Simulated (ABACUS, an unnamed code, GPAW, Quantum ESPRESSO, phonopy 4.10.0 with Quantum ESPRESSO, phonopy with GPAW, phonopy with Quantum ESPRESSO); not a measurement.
**Al3In (Fm-3m): zone-centre modes from displaced atoms**

Is this structure of Al3In (Fm-3m) stable at the zone centre, and do the programs agree?

Method: DFT PBEsol, plane waves, GBRV ultrasoft pseudopotentials (first level), in Quantum ESPRESSO 7.5.

The structure was built from a prototype and need not be the compound's stable phase.

## Step 1: The starting structure

Symmetry: Fm-3m, No. 225, cubic system. The conventional cell has a = 6.618 Å, b = 6.618 Å, c = 6.618 Å, α = 90.00°, β = 90.00°, γ = 90.00°. Nearest to In lie 8 Al at 2.87 Å. Nearest to Al lie 8 Al at 2.87 Å. Al has 4 Al at 2.87 Å and 4 In at 2.87 Å nearest. Farther neighbours are not listed.

## Step 2: A first look

A cheap run with smearing and empty bands tells whether the crystal has a gap, which sets the smearing width and the k meshes later on.

This step: DFT PBEsol, scalar-relativistic, plane waves, PAW; PAW set soft_1 (unnamed code).

Contents of input.yaml:

```yaml
crystal:
  lattice:
    - [-3.30924862, 0.0, 3.30924862]
    - [0.0, 3.30924862, 3.30924862]
    - [-3.30924862, 3.30924862, 0.0]
  atoms:
    - { symbol: In, position: [0.0, 0.0, 0.0] }
    - { symbol: Al, position: [0.5, 0.5, 0.5] }
    - { symbol: Al, position: [0.75, 0.75, 0.75] }
    - { symbol: Al, position: [0.25, 0.25, 0.25] }
kpoints:
  mp_grid: { grid: [6, 6, 6] }
hamiltonian:
  xc: pbesol
  pseudopotentials: { kind: paw, paw: { folder: soft_1 }, xc_functional: pbe }
scf:
  occupations: { method: gaussian, width: 0.1 }
output:
  forces: true
  stress: true
  eigenvalues: true
```

Launch:

```sh
$ dft run input.yaml --threads 2 --pin off --max-ram 5120MiB --backend cpu --events-out ev --progress --plain --runs-dir out
```

Numbers of over 12 decimals in the logs are rounded to 6 here.

Output:

```text
Engine: dft, x86_64-unknown-linux-gnu
Pseudopotentials: kind: paw
Pseudopotential: In, paw, valence charge 13, recommended cutoff 420 eV (normal), soft_1/In.paw
Pseudopotential: Al, paw, valence charge 3, recommended cutoff 420 eV (normal), soft_1/Al.paw
Functional definition: PBEsol
  exchange = pbesol_x
  correlation = pbesol_c
Crystal: 4 atoms, lattice volume = 72.480 Å³
Basis set: ecut = 420 eV, 1411 PW (Γ), exchange–correlation on 64×64×64 points (8 copies of the dense FFT grid, shifted against one another)
Bands: 15, of which v1, the nominal top of the filled ones, is band 11 counted from 1 (10 counted from 0)
Symmetry: 48 space group operations
Space group: Fm-3m (ITA 225), of the structure as read, at distance tolerance 4.2e-5 Å
k-points: 16 of 216
Non-local potential: In, projectors of the file, l = 0: 2, l = 1: 2, l = 2: 2, l = 3: 1
Non-local potential: Al, projectors of the file, l = 0: 2, l = 1: 2, l = 2: 1
[...]
E_smearing   = -0.015382  (= −TS)
  E_closure    = -0.000000  (closes the sum)
  Σ components = -7098.274686   (vs F -7098.274686, Δ=0.00e0)
--- Forces (eV/Å), atoms counted from 1 ---
  atom   1  In     0.00000000     0.00000000     0.00000000
  atom   2  Al    -0.00000000    -0.00000000    -0.00000000
  atom   3  Al    -0.00000000     0.00000000     0.00000000
  atom   4  Al    -0.00000000     0.00000000     0.00000000
  max |Σ_I F_I| component: 5.78e-19 eV/Å
--- Stress (GPa, compression-positive) ---
        3.411093       0.000000       0.000000
        0.000000       3.411093      -0.000000
       -0.000000      -0.000000       3.411093
  P = ⅓ Tr σ = 3.4111 GPa (34.111 kbar)
--- Band table (eV; the first three rows and the last of 16) ---
  k-point 0: bands = [... 7 lower, 8.3543, 8.3543, 8.8272, 8.8272, 8.8272, 8.8528, 8.9488, 10.8880]
  k-point 1: bands = [... 7 lower, 7.7139, 7.7139, 8.0345, 9.7517, 9.7517, 9.9385, 10.0328, 10.0328]
  k-point 2: bands = [... 7 lower, 7.4066, 7.4066, 7.7648, 8.5296, 8.5296, 8.7759, 11.8760, 11.8760]
  k-point 15: bands = [... 7 lower, 3.3327, 3.4684, 7.8289, 8.0343, 11.1550, 11.1725, 14.3840, 14.5334]
[key lines of the parts left out:]
SCF converged after 6 iterations
Free energy (F): -7098.274686 eV
Fermi energy:    9.332131 eV
```

It took 1 s on 2 threads of Intel Xeon Platinum 8259CL at 2.50GHz (Skylake/Cascade Lake), shared host; peak memory 0.37 GiB; 1.8 s of CPU time.

Worked out from the results:

| Quantity | Value |
| --- | --- |
| pressure | 3.411 GPa |
| volume per atom | 18.12 Å³ |
| gap on the k-mesh | 0 eV |

No gap opens on this mesh, so smearing is kept; the start stands at 3.4 GPa.

## Step 3: The level's own cell, ABACUS PBEsol

A level has its own equilibrium cell, which is sought here; levels that aren't relaxed below take the first one's cell. Plane waves with PseudoDojo NC potentials: the basis doesn't move with the atoms and converges with the cutoff.

This step: DFT PBEsol, scalar-relativistic, plane waves, PseudoDojo norm-conserving pseudopotentials (ABACUS 3.10.1).

Contents of relax.py:

```python
import os
import numpy as np
from ase.io import read, write
import re
import subprocess
from ase.calculators.calculator import Calculator, all_changes
from ase.data import atomic_masses, atomic_numbers
from ase.units import Bohr, GPa
from ase.constraints import FixSymmetry
from ase.optimize import BFGS
from ase.filters import FrechetCellFilter

INPUT = """INPUT_PARAMETERS
calculation scf
basis_type pw
dft_functional pbesol
ecutwfc 73.0
pseudo_dir ../pseudo
smearing_method fd
smearing_sigma 0.00735
scf_thr 1e-10
scf_nmax 200
mixing_type broyden
mixing_beta 0.5
symmetry 1
cal_force 1
cal_stress 1
"""
KPT = "K_POINTS\n0\nGamma\n12 12 12 0 0 0\n"


class Abacus(Calculator):
    implemented_properties = ['energy', 'free_energy', 'forces', 'stress']

    def calculate(self, atoms=None, properties=None, system_changes=all_changes):
        super().calculate(atoms, properties, system_changes)
        a, d = self.atoms, self.directory
        elements = list(dict.fromkeys(a.symbols))
        stru = 'ATOMIC_SPECIES\n' + ''.join(f'{e} {atomic_masses[atomic_numbers[e]]:.4f} {e}.upf\n' for e in elements)
        stru += f'\nLATTICE_CONSTANT\n{1 / Bohr:.10f}\n\nLATTICE_VECTORS\n' + ''.join('%.10f %.10f %.10f\n' % tuple(v) for v in a.cell)
        stru += '\nATOMIC_POSITIONS\nDirect\n'
        for e in elements:
            x = a.get_scaled_positions(wrap=False)[a.symbols == e]
            stru += f'\n{e}\n0.0\n{len(x)}\n' + ''.join('%.10f %.10f %.10f 1 1 1\n' % tuple(v) for v in x)
        os.makedirs(d, exist_ok=True)
        for name, text in (('INPUT', INPUT), ('KPT', KPT), ('STRU', stru)):
            open(f'{d}/{name}', 'w').write(text)
        subprocess.run('abacus > abacus.out', shell=True, cwd=d, check=True)
        log = open(f'{d}/OUT.ABACUS/running_scf.log').read()
        if 'convergence has not been achieved' in log:
            raise RuntimeError('SCF not converged')
        rows = lambda head, n, k: np.array([l.split()[-3:] for l in log.split(head)[-1].split('\n') if len(l.split()) == k and re.search(r'\d\.\d', l)][:n], float)
        self.results['energy'] = self.results['free_energy'] = float(re.findall(r'!FINAL_ETOT_IS\s+(\S+)', log)[-1])
        self.results['forces'] = rows('TOTAL-FORCE (eV/Angstrom)', len(a), 4)
        if 'TOTAL-STRESS' in log:
            self.results['stress'] = -rows('TOTAL-STRESS (KBAR)', 3, 3).flat[[0, 4, 8, 5, 2, 1]] * 0.1 * GPa


def calculator(label):
    return Abacus(directory=label)

atoms = read('POSCAR')
atoms.set_constraint(FixSymmetry(atoms, symprec=1e-3))
atoms.calc = calculator('relax')
opt = BFGS(FrechetCellFilter(atoms), trajectory='relax.traj')
if not opt.run(fmax=0.002, steps=80):
    raise RuntimeError('relaxation not converged')
print('cell', atoms.cell.cellpar().round(4), 'volume per atom', round(atoms.get_volume() / len(atoms), 4))
```

Contents of POSCAR:

```
In Al
 1.0000000000000000
    -3.3092486200000000    0.0000000000000000    3.3092486200000000
     0.0000000000000000    3.3092486200000000    3.3092486200000000
    -3.3092486200000000    3.3092486200000000    0.0000000000000000
 In  Al 
   1   3
Direct
 -0.0000000000000000  0.0000000000000000 -0.0000000000000000
  0.5000000000000000  0.5000000000000000  0.5000000000000000
  0.7500000000000000  0.7500000000000000  0.7500000000000000
  0.2500000000000000  0.2500000000000000  0.2500000000000000
```

Launch:

```sh
$ OMP_NUM_THREADS=2 python relax.py
```

Output:

```text
Info: Local MPI proc number: 1,OpenMP thread number: 2,Total thread number: 2,Local thread limit: 96
```

The run was cut off at its time limit.

The time allotted to this level ran out, so this level gives no phonons.

## Step 4: Forces on displaced atoms, Quantum ESPRESSO PBEsol

At the zone centre all cells move alike, so single atoms of the unit cell are moved, by 0.02 Å along the few directions that symmetry leaves unlike. Plane waves with GBRV ultrasoft potentials: the basis doesn't move with the atoms and converges with the cutoff. No relaxation ended before, so this is the starting cell.

This step: DFT PBEsol, plane waves, GBRV ultrasoft pseudopotentials (Quantum ESPRESSO 7.5).

Contents of forces.py:

```python
import os
import numpy as np
from ase.io import read, write
from ase.calculators.espresso import Espresso, EspressoProfile
from glob import glob

def calculator(label):
    return Espresso(profile=EspressoProfile(command='mpirun -n 2 pw.x -nk 2', pseudo_dir=os.path.abspath('pseudo')), directory=label,
                    pseudopotentials={'In': 'In.upf', 'Al': 'Al.upf'}, kpts=(12, 12, 12),
                    input_data=dict(ecutwfc=40.0, ecutrho=240.0, occupations='smearing', smearing='fd', degauss=0.00735, conv_thr=1e-10,
                                    mixing_beta=0.7, electron_maxstep=200, tprnfor=True, tstress=False))

forces = []
for name in sorted(glob('POSCAR-*')):
    atoms = read(name, format='vasp')
    atoms.calc = calculator(name.replace('POSCAR', 'disp'))
    forces.append(atoms.get_forces())
    print(name, 'energy', round(atoms.get_potential_energy(), 6), 'eV  largest force', round(float(abs(forces[-1]).max()), 5), 'eV/A', flush=True)
np.save('forces.npy', np.array(forces))
```

POSCAR is that of step 3.

Contents of displace.py:

```python
import phonopy
from phonopy.interface.calculator import read_crystal_structure, write_supercells_with_displacements

cell, info = read_crystal_structure('POSCAR', interface_mode='vasp')
ph = phonopy.Phonopy(cell, supercell_matrix=[1, 1, 1], primitive_matrix='P')
ph.generate_displacements(distance=0.02)
write_supercells_with_displacements('vasp', ph.supercell, ph.supercells_with_displacements)
ph.save('phonopy_disp.yaml')
print(len(ph.supercells_with_displacements), 'displaced supercells of', len(ph.supercell), 'atoms')
```

Launch:

```sh
$ python displace.py
$ python forces.py
```

Output:

```text
POSCAR-001 energy -2083.231172 eV  largest force 0.06979 eV/A
POSCAR-002 energy -2083.231565 eV  largest force 0.04204 eV/A
POSCAR-003 energy -2083.231541 eV  largest force 0.04374 eV/A
```

The largest force components lie between 0.042 and 0.070 eV/Å.

## Step 5: Force constants by phonopy, Quantum ESPRESSO PBEsol

Forces over shifts give the constants, symmetry fills in the rest, and the drift of the forces is removed so that the acoustic modes vanish at Γ.

Contents of phonons.py:

```python
import numpy as np
import phonopy

ph = phonopy.load('phonopy_disp.yaml', produce_fc=False, is_nac=False)
f = np.load('forces.npy')
ph.forces = f - f.mean(axis=1, keepdims=True)
ph.produce_force_constants()
ph.symmetrize_force_constants()
ph.run_qpoints([[0, 0, 0]])
print('THz', np.round(ph.qpoints.frequencies[0], 3))
ph.set_irreps([0, 0, 0], degeneracy_tolerance=0.05)
ph.show_irreps()
```

Launch:

```sh
$ python phonons.py
```

Output:

```text
THz [-0.     0.     0.     4.681  4.681  4.681  5.102  5.102  5.102  6.747
  6.747  6.747]

-------------------------------
  Irreducible representations
-------------------------------
q-point: [0. 0. 0.]
Point group: m-3m
Point group at q-point: m-3m

Original rotation matrices:

     1         2         3         4         5         6
 --------  --------  --------  --------  --------  --------
  1  0  0  -1  0  0   1  1  1  -1 -1 -1   0  1  0   0 -1  0
  0  1  0   0 -1  0   0  0 -1   0  0  1   1  0  0  -1  0  0
  0  0  1   0  0 -1  -1  0  0   1  0  0  -1 -1 -1   1  1  1

     7         8         9        10        11        12
 --------  --------  --------  --------  --------  --------
  0  0 -1   0  0  1   0  0  1   0  0 -1  -1  0  0   1  0  0
  1  1  1  -1 -1 -1  -1 -1 -1   1  1  1   0 -1  0   0  1  0
  0 -1  0   0  1  0   1  0  0  -1  0  0   1  1  1  -1 -1 -1

    13        14        15        16        17        18
 --------  --------  --------  --------  --------  --------
 -1 -1 -1   1  1  1   0 -1  0   0  1  0   0  0  1   0  0 -1
  0  0  1   0  0 -1  -1  0  0   1  0  0   0  1  0   0 -1  0
  0  1  0   0 -1  0   0  0 -1   0  0  1  -1 -1 -1   1  1  1

    19        20        21        22        23        24
 --------  --------  --------  --------  --------  --------
 -1  0  0   1  0  0  -1 -1 -1   1  1  1   0 -1  0   0  1  0
  0  0 -1   0  0  1   1  0  0  -1  0  0   1  1  1  -1 -1 -1
  0 -1  0   0  1  0   0  0  1   0  0 -1  -1  0  0   1  0  0

    25        26        27        28        29        30
 --------  --------  --------  --------  --------  --------
  1  0  0  -1  0  0   1  1  1  -1 -1 -1   0  1  0   0 -1  0
 -1 -1 -1   1  1  1   0 -1  0   0  1  0   0  0  1   0  0 -1
  0  1  0   0 -1  0   0  0 -1   0  0  1   1  0  0  -1  0  0

    31        32        33        34        35        36
 --------  --------  --------  --------  --------  --------
  0  0 -1   0  0  1  -1 -1 -1   1  1  1   0 -1  0   0  1  0
[...]
37        38        39        40        41        42
 --------  --------  --------  --------  --------  --------
[...]
43        44        45        46        47        48
 --------  --------  --------  --------  --------  --------
[...]
Transformation matrix:

-0.500  0.000 -0.500
 0.000  0.500  0.500
 0.500  0.500  0.000

Rotation matrices after transformation matrix:

     E         i        C4        S4       C4^2       sgh
 --------  --------  --------  --------  --------  --------
[...]
C4        S4       C4^2       sgh       C2        sgd
 --------  --------  --------  --------  --------  --------
[...]
C4^2       sgh       C2        sgd       C3        S6
 --------  --------  --------  --------  --------  --------
[...]
C2        sgd       C3        S6        C4        S4
 --------  --------  --------  --------  --------  --------
[...]
C3        S6        C2        sgd       C3        S6
 --------  --------  --------  --------  --------  --------
[...]
C4        S4        C3        S6        C4        S4
 --------  --------  --------  --------  --------  --------
[...]
0  1  0   0 -1  0   0  0  1   0  0 -1   0  0  1   0  0 -1
  1  0  0  -1  0  0   1  0  0  -1  0  0   0 -1  0   0  1  0

    C3        S6        C2        sgd       C3        S6
 --------  --------  --------  --------  --------  --------
  0 -1  0   0  1  0  -1  0  0   1  0  0   0 -1  0   0  1  0
  0  0  1   0  0 -1   0  0  1   0  0 -1   0  0 -1   0  0  1
 -1  0  0   1  0  0   0  1  0   0 -1  0   1  0  0  -1  0  0

    C2        sgd       C3        S6        C4        S4
 --------  --------  --------  --------  --------  --------
 -1  0  0   1  0  0   0  1  0   0 -1  0   1  0  0  -1  0  0
  0  0 -1   0  0  1   0  0 -1   0  0  1   0  0 -1   0  0  1
  0 -1  0   0  1  0  -1  0  0   1  0  0   0  1  0   0 -1  0

Character table:

  1 (  -0.000): T1u
    ( 3,   0.0) ( 3, 180.0) ( 1,   0.0) ( 1, 180.0) ( 1, 180.0) ( 1,   0.0)
    ( 1,   0.0) ( 1, 180.0) ( 1, 180.0) ( 1,   0.0) ( 1, 180.0) ( 1,   0.0)
    ( 1, 180.0) ( 1,   0.0) ( 1, 180.0) ( 1,   0.0) ( 0,   0.0) ( 0,   0.0)
    ( 1, 180.0) ( 1,   0.0) ( 0,   0.0) ( 0,   0.0) ( 1,   0.0) ( 1, 180.0)
    ( 0,   0.0) ( 0,   0.0) ( 1, 180.0) ( 1,   0.0) ( 0,   0.0) ( 0,   0.0)
    ( 1,   0.0) ( 1, 180.0) ( 0,   0.0) ( 0,   0.0) ( 1,   0.0) ( 1, 180.0)
    ( 0,   0.0) ( 0,   0.0) ( 1, 180.0) ( 1,   0.0) ( 0,   0.0) ( 0,   0.0)
    ( 1, 180.0) ( 1,   0.0) ( 0,   0.0) ( 0,   0.0) ( 1,   0.0) ( 1, 180.0)

  4 (   4.681): T1u
    ( 3,   0.0) ( 3, 180.0) ( 1,   0.0) ( 1, 180.0) ( 1, 180.0) ( 1,   0.0)
    ( 1,   0.0) ( 1, 180.0) ( 1, 180.0) ( 1,   0.0) ( 1, 180.0) ( 1,   0.0)
    ( 1, 180.0) ( 1,   0.0) ( 1, 180.0) ( 1,   0.0) ( 0,   0.0) ( 0,   0.0)
    ( 1, 180.0) ( 1,   0.0) ( 0,   0.0) ( 0,   0.0) ( 1,   0.0) ( 1, 180.0)
    ( 0,   0.0) ( 0,   0.0) ( 1, 180.0) ( 1,   0.0) ( 0,   0.0) ( 0,   0.0)
    ( 1,   0.0) ( 1, 180.0) ( 0,   0.0) ( 0,   0.0) ( 1,   0.0) ( 1, 180.0)
    ( 0,   0.0) ( 0,   0.0) ( 1, 180.0) ( 1,   0.0) ( 0,   0.0) ( 0,   0.0)
    ( 1, 180.0) ( 1,   0.0) ( 0,   0.0) ( 0,   0.0) ( 1,   0.0) ( 1, 180.0)

  7 (   5.102): T2g
[...]
10 (   6.747): T1u
    ( 3,   0.0) ( 3, 180.0) ( 1,   0.0) ( 1, 180.0) ( 1, 180.0) ( 1,   0.0)
    ( 1,   0.0) ( 1, 180.0) ( 1, 180.0) ( 1,   0.0) ( 1, 180.0) ( 1,   0.0)
    ( 1, 180.0) ( 1,   0.0) ( 1, 180.0) ( 1,   0.0) ( 0,   0.0) ( 0,   0.0)
    ( 1, 180.0) ( 1,   0.0) ( 0,   0.0) ( 0,   0.0) ( 1,   0.0) ( 1, 180.0)
    ( 0,   0.0) ( 0,   0.0) ( 1, 180.0) ( 1,   0.0) ( 0,   0.0) ( 0,   0.0)
    ( 1,   0.0) ( 1, 180.0) ( 0,   0.0) ( 0,   0.0) ( 1,   0.0) ( 1, 180.0)
    ( 0,   0.0) ( 0,   0.0) ( 1, 180.0) ( 1,   0.0) ( 0,   0.0) ( 0,   0.0)
    ( 1, 180.0) ( 1,   0.0) ( 0,   0.0) ( 0,   0.0) ( 1,   0.0) ( 1, 180.0)
```

Worked out from the results:

```yaml
highest_optical_zone_centre_mode_no_lo_to_term: 225.1 cm⁻¹
lowest_optical_zone_centre_mode: 156.1 cm⁻¹
```

No LO-TO term; unit eigenvectors of the mass-weighted matrix. The modes at Γ (shares of kinetic energy by element, %):

| mode | frequency (cm⁻¹) | symmetry | In % | Al % |
| --- | --- | --- | --- | --- |
| 1 | 0.0 | T1u | 59 | 41 |
| 2 | 0.0 | T1u | 59 | 41 |
| 3 | 0.0 | T1u | 59 | 41 |
| 4 | 156.1 | T1u | 35 | 65 |
| 5 | 156.1 | T1u | 35 | 65 |
| 6 | 156.1 | T1u | 35 | 65 |
| 7 | 170.2 | T2g | 0 | 100 |
| 8 | 170.2 | T2g | 0 | 100 |
| 9 | 170.2 | T2g | 0 | 100 |
| 10 | 225.1 | T1u | 6 | 94 |
| 11 | 225.1 | T1u | 6 | 94 |
| 12 | 225.1 | T1u | 6 | 94 |

Displacements in mode 6 (156.1 cm⁻¹), the largest set to 1:
```
In1  0.00 -0.21 -0.40
Al2  0.00  0.53  1.00
Al3  0.00  0.18  0.35
Al4  0.00  0.18  0.35
```

Displacements in mode 11 (225.1 cm⁻¹), the largest set to 1:
```
In1  0.21  0.00  0.00
Al2  1.00  0.00  0.00
Al3 -0.94  0.00  0.00
Al4 -0.94  0.00  0.00
```

The lowest optical mode at Γ lies at 156 cm⁻¹.

## Step 6: Relaxing the cell, GPAW LDA

A level has its own equilibrium cell, which is sought here; levels that aren't relaxed below take the first one's cell. Plane waves don't move with the atoms and converge with the cutoff; the PAW setups add fixed atomic parts.

This step: DFT LDA, scalar-relativistic, plane waves, GPAW PAW setups (GPAW 26.7.0).

Contents of relax.py:

```python
import os
import numpy as np
from ase.io import read, write
from gpaw import GPAW, PW, FermiDirac
from ase.constraints import FixSymmetry
from ase.optimize import BFGS
from ase.filters import FrechetCellFilter

def calculator(label):
    return GPAW(mode=PW(650), xc='LDA', kpts={'size': (12, 12, 12), 'gamma': True}, occupations=FermiDirac(0.1),
                convergence={'forces': 1e-4, 'density': 1e-7}, maxiter=200, txt=label + '.txt')

atoms = read('POSCAR')
atoms.set_constraint(FixSymmetry(atoms, symprec=1e-3))
atoms.calc = calculator('relax')
opt = BFGS(FrechetCellFilter(atoms), trajectory='relax.traj')
if not opt.run(fmax=0.002, steps=80):
    raise RuntimeError('relaxation not converged')
print('cell', atoms.cell.cellpar().round(4), 'volume per atom', round(atoms.get_volume() / len(atoms), 4))
```

POSCAR is that of step 4.

Launch:

```sh
$ mpirun -n 2 gpaw python relax.py
```

Output:

```text
[clock times left out]
Step          Energy          fmax
BFGS:    0      -15.223222        0.254069
BFGS:    1      -15.225875        0.232298
BFGS:    2      -15.239792        0.009155
BFGS:    3      -15.239817        0.000348
cell [ 4.7317  4.7317  4.7317 60.     60.     60.    ] volume per atom 18.7272
cell [ 4.7317  4.7317  4.7317 60.     60.     60.    ] volume per atom 18.7272
```

Step by step:

```
step  energy less that of the first step (eV)  volume (Å³)
   1                                   0.0000        72.48
   2                                  -0.0027        72.68
   3                                  -0.0166        74.82
   4                                  -0.0166        74.91
```

```csv
"conventional cell, symmetrised",before,after,change
a (Å),6.618,6.692,+1.1 %
b (Å),6.618,6.692,+1.1 %
c (Å),6.618,6.692,+1.1 %
volume (Å³/atom),18.12,18.73,+3.4 %
```

Final coordinates:

```cif
data_structure
_symmetry_space_group_name_H-M 'P 1'
_symmetry_Int_Tables_number 1
_cell_length_a 4.7317
_cell_length_b 4.7317
_cell_length_c 4.7317
_cell_angle_alpha 60.000
_cell_angle_beta 60.000
_cell_angle_gamma 60.000
_cell_volume 74.91
loop_
_atom_site_label
_atom_site_type_symbol
_atom_site_fract_x
_atom_site_fract_y
_atom_site_fract_z
_atom_site_occupancy
In1 In 0.00000 0.00000 0.00000 1
Al2 Al 0.50000 0.50000 0.50000 1
Al3 Al 0.75000 0.75000 0.75000 1
Al4 Al 0.25000 0.25000 0.25000 1
```

Numbers from this step:

```
volume per atom : 18.73 Å³
```

Its volume is 3.4 % above that of the first level. The cutoff is raised for this step, since the stress converges more slowly than the forces and a low one would shrink the cell.

(Continued in part 2 of 2.)

[Host names and launcher messages were left out of these logs when they were recorded.]

[Logs are printed without paths, hosts, clocks, repeated set-up lines and the standing remarks that a program may print on its own settings, such as how far it seeks lower states.]

[Hosts, paths, dates, database ids (printed as entryN), source tags and the programs' standing remarks are cut or masked in the printed files.]
